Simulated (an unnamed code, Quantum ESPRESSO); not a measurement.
# Charging Ti2NF2 MXene, 1 layer, part 3 of 5

Wanted: the capacitance of Ti2NF2 MXene, 1 layer by the effective screening medium.

Quantum ESPRESSO 7.5; plane-wave DFT, LDA, GBRV ultrasoft pseudopotentials; geometry by the unnamed code with PAW datasets.

So far. Step 3 (SCF with pw.x: charge -0.0238 e): Gauss's law asks for a slope of 180.95 q/A = -0.532 eV/Å in the gap; the run gives -0.531. Step 4 (Ground state: charge -0.0119 e): The electrode's potential over the Fermi level goes from 1.290 to 3.079 eV, the far face's from 4.871 to 4.875 eV.

## (5) Self-consistent run

q2.in reads:

```
&control
  prefix = 'q2'
  outdir = './out'
  pseudo_dir = './pseudo'
  calculation = 'scf'
  tprnfor = .true.
/
&system
  ibrav = 0
  nat = 5
  ntyp = 3
  ecutwfc = 40
  ecutrho = 200
  occupations = 'smearing'
  smearing = 'fd'
  degauss = 0.004
  assume_isolated = 'esm'
  esm_bc = 'bc3'
  tot_charge = 0.0
/
&electrons
  conv_thr = 1e-08
  mixing_beta = 0.4
  electron_maxstep = 120
  mixing_mode = 'local-TF'
  startingpot = 'file'
/
ATOMIC_SPECIES
  F   18.9984  f_lda_v1.4.uspp.F.UPF
  Ti  47.8670  ti_lda_v1.4.uspp.F.UPF
  N   14.0070  n_lda_v1.2.uspp.F.UPF
CELL_PARAMETERS angstrom
  3.05869780066966 0.00000000000000 0.00000000000000
  -1.52934890033483 2.64890999787952 -0.00000000000000
  0.00000000000000 -0.00000000000000 20.37238627110000
ATOMIC_POSITIONS crystal
  F   0.333333333333 0.666666666667 -0.064564680053
  Ti  0.666666666667 0.333333333333 -0.003341928894
  N   -0.000000000000 -0.000000000000 0.049086047237
  Ti  0.333333333333 0.666666666667 0.101514023077
  F   0.666666666667 0.333333333333 0.162736782888
K_POINTS automatic
  24 24 1 0 0 0
```

The run is started by

```
> cp -r out/q1.save out/q2.save
> OMP_NUM_THREADS=1 mpirun -n 4 pw.x -nk 4 -in q2.in > q2.out
```

The program printed:

```text
[banner, memory and clock lines left out]
Program PWSCF v.7.5 starts
[...]
Message from routine setup:
[...]
number of electrons       =        43.00
     number of Kohn-Sham states=           26
     kinetic-energy cutoff     =      40.0000  Ry
     charge density cutoff     =     200.0000  Ry
[...]
number of k points=    61  Fermi-Dirac smearing, width (Ry)=  0.0040
[...]
Dense  grid:    53051 G-vectors     FFT dimensions: (  25,  25, 180)
[...]
The initial density is read from file :
[...]
negative rho (up, down):  3.285E-03 0.000E+00
     Starting wfcs are   32 randomized atomic wfcs
[...]
negative rho (up, down):  3.187E-03 0.000E+00
[...]
estimated scf accuracy    <       0.04494911 Ry
[...]
negative rho (up, down):  3.099E-03 0.000E+00
[...]
estimated scf accuracy    <       0.00256594 Ry
[...]
negative rho (up, down):  2.962E-03 0.000E+00
[...]
estimated scf accuracy    <       0.00124184 Ry
[...]
negative rho (up, down):  2.860E-03 0.000E+00
[...]
estimated scf accuracy    <       0.01373202 Ry
[...]
negative rho (up, down):  2.884E-03 0.000E+00
[...]
estimated scf accuracy    <       0.00017750 Ry
[...]
negative rho (up, down):  2.878E-03 0.000E+00
[...]
estimated scf accuracy    <       0.00051448 Ry
[...]
negative rho (up, down):  2.895E-03 0.000E+00
[...]
estimated scf accuracy    <       0.00016488 Ry
[...]
negative rho (up, down):  3.013E-03 0.000E+00
[...]
estimated scf accuracy    <       0.00004496 Ry
[...]
negative rho (up, down):  3.010E-03 0.000E+00
[...]
estimated scf accuracy    <       0.00002262 Ry
[...]
negative rho (up, down):  3.085E-03 0.000E+00
[...]
estimated scf accuracy    <       0.00000829 Ry
[...]
negative rho (up, down):  3.090E-03 0.000E+00
[...]
estimated scf accuracy    <       0.00001521 Ry
[...]
negative rho (up, down):  3.109E-03 0.000E+00
[...]
estimated scf accuracy    <       0.00000144 Ry
[...]
negative rho (up, down):  3.175E-03 0.000E+00
[...]
estimated scf accuracy    <       0.00000175 Ry
[...]
negative rho (up, down):  3.212E-03 0.000E+00
[...]
estimated scf accuracy    <       0.00000065 Ry
[...]
negative rho (up, down):  3.222E-03 0.000E+00
[...]
estimated scf accuracy    <       0.00000074 Ry
[...]
negative rho (up, down):  3.253E-03 0.000E+00
[...]
estimated scf accuracy    <       0.00000055 Ry
[...]
negative rho (up, down):  3.284E-03 0.000E+00
[...]
estimated scf accuracy    <       0.00000009 Ry
[...]
negative rho (up, down):  3.275E-03 0.000E+00
[...]
estimated scf accuracy    <       0.00000011 Ry
[...]
negative rho (up, down):  3.281E-03 0.000E+00
[...]
estimated scf accuracy    <       0.00000022 Ry
[...]
negative rho (up, down):  3.274E-03 0.000E+00
[...]
estimated scf accuracy    <       0.00000021 Ry
[...]
negative rho (up, down):  3.282E-03 0.000E+00
[...]
estimated scf accuracy    <       0.00000004 Ry
[...]
negative rho (up, down):  3.289E-03 0.000E+00
[...]
estimated scf accuracy    <       0.00000001 Ry
[...]
negative rho (up, down):  3.304E-03 0.000E+00
[...]
the Fermi energy is    -4.8754 ev
!    total energy              =    -356.38619363 Ry
     estimated scf accuracy    <          4.7E-09 Ry
     smearing contrib. (-TS)   =      -0.00118242 Ry
     internal energy E=F+TS    =    -356.38501121 Ry
[...]
one-electron contribution =  -25198.15327675 Ry
     hartree contribution      =   12593.62755897 Ry
     xc contribution           =     -59.60552366 Ry
     ewald contribution        =   12307.74623023 Ry
     convergence has been achieved in  23 iterations
     negative rho (up, down):  3.304E-03 0.000E+00
[...]
Total force =     0.037326     Total SCF correction =     0.000334
[...]
```

Read from the output:

- Fermi energy: -4.875 eV
- vacuum line at the lower end of the cell, over the Fermi level: 4.878 eV
- slope of the potential above: -6.69e-5 eV/Å
- vacuum line at the upper end of the cell, over the Fermi level: 4.875 eV

The run needed 23 iterations to bring the estimated error under 1e-08 Ry.

The electrode's potential over the Fermi level goes from 3.079 to 4.875 eV, the far face's from 4.875 to 4.878 eV.

## (6) SCF with pw.x: charge 0.0119 e

q3.in, as its differences from the input of step 5:

```diff
@@ -1,3 +1,3 @@
 &control
-  prefix = 'q2'
+  prefix = 'q3'
   outdir = './out'
@@ -18,3 +18,3 @@
   esm_bc = 'bc3'
-  tot_charge = 0.0
+  tot_charge = 0.0119
 /
```

The run is started by

```
> cp -r out/q2.save out/q3.save
> OMP_NUM_THREADS=1 mpirun -n 4 pw.x -nk 4 -in q3.in > q3.out
```

The program printed:

```text
[banner, memory and clock lines left out]
Program PWSCF v.7.5 starts
[...]
Message from routine setup:
[...]
number of electrons       =        42.99
     number of Kohn-Sham states=           26
     kinetic-energy cutoff     =      40.0000  Ry
     charge density cutoff     =     200.0000  Ry
[...]
number of k points=    61  Fermi-Dirac smearing, width (Ry)=  0.0040
[...]
Dense  grid:    53051 G-vectors     FFT dimensions: (  25,  25, 180)
[...]
The initial density is read from file :
[...]
negative rho (up, down):  3.303E-03 0.000E+00
     Starting wfcs are   32 randomized atomic wfcs
[...]
negative rho (up, down):  3.204E-03 0.000E+00
[...]
estimated scf accuracy    <       0.04443067 Ry
[...]
negative rho (up, down):  3.114E-03 0.000E+00
[...]
estimated scf accuracy    <       0.00267407 Ry
[...]
negative rho (up, down):  2.974E-03 0.000E+00
[...]
estimated scf accuracy    <       0.00120460 Ry
[...]
negative rho (up, down):  2.875E-03 0.000E+00
[...]
estimated scf accuracy    <       0.01378129 Ry
[...]
negative rho (up, down):  2.889E-03 0.000E+00
[...]
estimated scf accuracy    <       0.00018904 Ry
[...]
negative rho (up, down):  2.885E-03 0.000E+00
[...]
estimated scf accuracy    <       0.00068873 Ry
[...]
negative rho (up, down):  2.914E-03 0.000E+00
[...]
estimated scf accuracy    <       0.00018398 Ry
[...]
negative rho (up, down):  3.022E-03 0.000E+00
[...]
estimated scf accuracy    <       0.00002964 Ry
[...]
negative rho (up, down):  3.018E-03 0.000E+00
[...]
estimated scf accuracy    <       0.00003876 Ry
[...]
negative rho (up, down):  3.118E-03 0.000E+00
[...]
estimated scf accuracy    <       0.00001389 Ry
[...]
negative rho (up, down):  3.107E-03 0.000E+00
[...]
estimated scf accuracy    <       0.00002795 Ry
[...]
negative rho (up, down):  3.135E-03 0.000E+00
[...]
estimated scf accuracy    <       0.00000276 Ry
[...]
negative rho (up, down):  3.182E-03 0.000E+00
[...]
estimated scf accuracy    <       0.00003442 Ry
[...]
negative rho (up, down):  3.221E-03 0.000E+00
[...]
estimated scf accuracy    <       0.00000175 Ry
[...]
negative rho (up, down):  3.276E-03 0.000E+00
[...]
estimated scf accuracy    <       0.00000265 Ry
[...]
negative rho (up, down):  3.302E-03 0.000E+00
[...]
estimated scf accuracy    <       0.00000289 Ry
[...]
negative rho (up, down):  3.300E-03 0.000E+00
[...]
estimated scf accuracy    <       0.00000137 Ry
[...]
negative rho (up, down):  3.297E-03 0.000E+00
[...]
estimated scf accuracy    <       0.00000004 Ry
[...]
negative rho (up, down):  3.304E-03 0.000E+00
[...]
estimated scf accuracy    <       0.00000061 Ry
[...]
negative rho (up, down):  3.309E-03 0.000E+00
[...]
estimated scf accuracy    <       0.00000107 Ry
[...]
negative rho (up, down):  3.320E-03 0.000E+00
[...]
estimated scf accuracy    <       0.00000095 Ry
[...]
negative rho (up, down):  3.313E-03 0.000E+00
[...]
estimated scf accuracy    <       0.00000246 Ry
[...]
negative rho (up, down):  3.321E-03 0.000E+00
[...]
estimated scf accuracy    <       0.00000218 Ry
[...]
negative rho (up, down):  3.322E-03 0.000E+00
[...]
estimated scf accuracy    <       0.00000299 Ry
[...]
negative rho (up, down):  3.321E-03 0.000E+00
[...]
estimated scf accuracy    <       0.00000301 Ry
[...]
negative rho (up, down):  3.319E-03 0.000E+00
[...]
estimated scf accuracy    <       0.00000272 Ry
[...]
negative rho (up, down):  3.310E-03 0.000E+00
[...]
estimated scf accuracy    <       0.00000316 Ry
[...]
negative rho (up, down):  3.313E-03 0.000E+00
[...]
estimated scf accuracy    <       0.00000004 Ry
[...]
negative rho (up, down):  3.315E-03 0.000E+00
[...]
estimated scf accuracy    <       0.00000003 Ry
[...]
negative rho (up, down):  3.321E-03 0.000E+00
[...]
estimated scf accuracy    <       0.00000002 Ry
[...]
negative rho (up, down):  3.318E-03 0.000E+00
[...]
estimated scf accuracy    <       0.00000003 Ry
[...]
negative rho (up, down):  3.320E-03 0.000E+00
[...]
the Fermi energy is    -6.6716 ev
!    total energy              =    -356.38114849 Ry
     estimated scf accuracy    <          8.6E-09 Ry
     smearing contrib. (-TS)   =      -0.00116166 Ry
     internal energy E=F+TS    =    -356.37998683 Ry
[...]
one-electron contribution =  -25192.53913502 Ry
     hartree contribution      =   12588.00723812 Ry
     xc contribution           =     -59.59432017 Ry
     ewald contribution        =   12307.74623023 Ry
     convergence has been achieved in  32 iterations
     negative rho (up, down):  3.320E-03 0.000E+00
[...]
Total force =     0.039573     Total SCF correction =     0.000243
[...]
```

Numbers from this step:

| Property | Result |
| --- | --- |
| Fermi energy | -6.672 eV |
| vacuum line at the lower end of the cell, over the Fermi level | 4.879 eV |
| slope of the potential above | 0.2655 eV/Å |
| vacuum line at the upper end of the cell, over the Fermi level | 6.672 eV |

The electrode's potential over the Fermi level goes from 4.875 to 6.672 eV, the far face's from 4.878 to 4.879 eV.

## (7) Ground state: charge 0.0238 e

q4.in, as its differences from the input of step 6:

```diff
@@ -1,3 +1,3 @@
 &control
-  prefix = 'q3'
+  prefix = 'q4'
   outdir = './out'
@@ -18,3 +18,3 @@
   esm_bc = 'bc3'
-  tot_charge = 0.0119
+  tot_charge = 0.0238
 /
```

The run is started by

```
> cp -r out/q3.save out/q4.save
> OMP_NUM_THREADS=1 mpirun -n 4 pw.x -nk 4 -in q4.in > q4.out
```

The program printed:

```text
[banner, memory and clock lines left out]
Program PWSCF v.7.5 starts
[...]
Message from routine setup:
[...]
number of electrons       =        42.98
     number of Kohn-Sham states=           26
     kinetic-energy cutoff     =      40.0000  Ry
     charge density cutoff     =     200.0000  Ry
[...]
number of k points=    61  Fermi-Dirac smearing, width (Ry)=  0.0040
[...]
Dense  grid:    53051 G-vectors     FFT dimensions: (  25,  25, 180)
[...]
The initial density is read from file :
[...]
negative rho (up, down):  3.319E-03 0.000E+00
     Starting wfcs are   32 randomized atomic wfcs
[...]
negative rho (up, down):  3.221E-03 0.000E+00
[...]
estimated scf accuracy    <       0.04388179 Ry
[...]
negative rho (up, down):  3.132E-03 0.000E+00
[...]
estimated scf accuracy    <       0.00278826 Ry
[...]
negative rho (up, down):  2.985E-03 0.000E+00
[...]
estimated scf accuracy    <       0.00117865 Ry
[...]
negative rho (up, down):  2.895E-03 0.000E+00
[...]
estimated scf accuracy    <       0.01342915 Ry
[...]
negative rho (up, down):  2.915E-03 0.000E+00
[...]
estimated scf accuracy    <       0.00022624 Ry
[...]
negative rho (up, down):  2.901E-03 0.000E+00
[...]
estimated scf accuracy    <       0.00065300 Ry
[...]
negative rho (up, down):  2.919E-03 0.000E+00
[...]
estimated scf accuracy    <       0.00019650 Ry
[...]
negative rho (up, down):  3.037E-03 0.000E+00
[...]
estimated scf accuracy    <       0.00006628 Ry
[...]
negative rho (up, down):  3.038E-03 0.000E+00
[...]
estimated scf accuracy    <       0.00003821 Ry
[...]
negative rho (up, down):  3.119E-03 0.000E+00
[...]
estimated scf accuracy    <       0.00000874 Ry
[...]
negative rho (up, down):  3.121E-03 0.000E+00
[...]
estimated scf accuracy    <       0.00001388 Ry
[...]
negative rho (up, down):  3.146E-03 0.000E+00
[...]
estimated scf accuracy    <       0.00000355 Ry
[...]
negative rho (up, down):  3.220E-03 0.000E+00
[...]
estimated scf accuracy    <       0.00000114 Ry
[...]
negative rho (up, down):  3.227E-03 0.000E+00
[...]
estimated scf accuracy    <       0.00000045 Ry
[...]
negative rho (up, down):  3.250E-03 0.000E+00
[...]
estimated scf accuracy    <       0.00000026 Ry
[...]
negative rho (up, down):  3.291E-03 0.000E+00
[...]
estimated scf accuracy    <       0.00000015 Ry
[...]
negative rho (up, down):  3.290E-03 0.000E+00
[...]
estimated scf accuracy    <       0.00000017 Ry
[...]
negative rho (up, down):  3.308E-03 0.000E+00
[...]
estimated scf accuracy    <       0.00000010 Ry
[...]
negative rho (up, down):  3.319E-03 0.000E+00
[...]
estimated scf accuracy    <       0.00000003 Ry
[...]
negative rho (up, down):  3.319E-03 0.000E+00
[...]
estimated scf accuracy    <       0.00000002 Ry
[...]
negative rho (up, down):  3.334E-03 0.000E+00
[...]
the Fermi energy is    -8.4701 ev
!    total energy              =    -356.37453042 Ry
     estimated scf accuracy    <          9.7E-09 Ry
     smearing contrib. (-TS)   =      -0.00114078 Ry
     internal energy E=F+TS    =    -356.37338964 Ry
[...]
one-electron contribution =  -25186.91443479 Ry
     hartree contribution      =   12582.37778835 Ry
     xc contribution           =     -59.58297343 Ry
     ewald contribution        =   12307.74623023 Ry
     convergence has been achieved in  21 iterations
     negative rho (up, down):  3.334E-03 0.000E+00
[...]
Total force =     0.042447     Total SCF correction =     0.000460
[...]
```

Numbers from this step:

```
Fermi energy                                                   : -8.470 eV
vacuum line at the lower end of the cell, over the Fermi level : 4.880 eV
slope of the potential above                                   : 0.5310 eV/Å
vacuum line at the upper end of the cell, over the Fermi level : 8.470 eV
```

The electrode's potential over the Fermi level goes from 6.672 to 8.470 eV, the far face's from 4.879 to 4.880 eV.

(Continued in part 4 of 5.)

[Logs are printed without paths, hosts, clocks, repeated set-up lines and the standing remarks that a program may print on its own settings, such as how far it seeks lower states.]

[Hosts, paths, dates, database ids (printed as entryN), source tags and the programs' standing remarks are cut or masked in the printed files.]

[Maps of the electrostatic potential energy from the unnamed code leave out the sawtooth potential of an applied field or a dipole correction, so their vacuum need not be flat; planar profiles and work functions include it.]
